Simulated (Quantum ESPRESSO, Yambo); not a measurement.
Planning a run of Yambo 5.3.0 on BiSI (2H monolayer (Janus)). The input:

```
HF_and_locXC
gw0
dyson
ppa
em1d
rim_cut
rim_w
RandQpts= 3000000
RandGvec= 100 RL
CUTGeo= "slab z"
RandGvecW= 9 RL
EXXRLvcs= 76 Ry
VXCRLvcs= 304 Ry
Chimod= "HARTREE"
% BndsRnXp
 1 | 152 |
%
NGsBlkXp= 8 Ry
% LongDrXp
 1 | 1 | 0 |
%
% GbndRnge
 1 | 152 |
%
DysSolver= "n"
ExtendOut
PPAPntXp= 27.21138 eV
% QPkrange
 1 | 1 | 26 | 29 |
 4 | 4 | 26 | 29 |
%
```

```sh
OMP_NUM_THREADS=1 mpirun -n 4 yambo -F gw1.in -J gw1 -C gw1 > gw1.log
```

The stored states that it reads are on a 6×6×1 mesh. The cell holds 3 atoms: 1 Bi, 1 S and 1 I. Cell: a = 4.086 Å, b = 4.086 Å, c = 16.000 Å, α = 90.0°, β = 90.0°, γ = 120.0°. Vacuum lies along c.

Question: Estimate wall time and host memory on 4 MPI ranks of Arm Neoverse V1, shared host.

It took 12 min; on shared hardware allow 6.1 min to 24 min. Peak host memory was 3.4 GiB.

The screening grows as filled bands × empty bands × pairs of k points, times the square of the screening basis for the matrix.

[Paths, hosts, dates, memory and timing lines, banners, echoed tables and standing remarks are left out of the program output.]

[Logs are printed without paths, hosts, clocks, repeated set-up lines and the standing remarks that a program may print on its own settings, such as how far it seeks lower states.]

[Runs of the session that timed out or met a known fault of the program may be left out.]

[Hosts, paths, dates, database ids (printed as entryN), source tags and the programs' standing remarks are cut or masked in the printed files.]

[This study's Quantum ESPRESSO runs used version 7.5.]
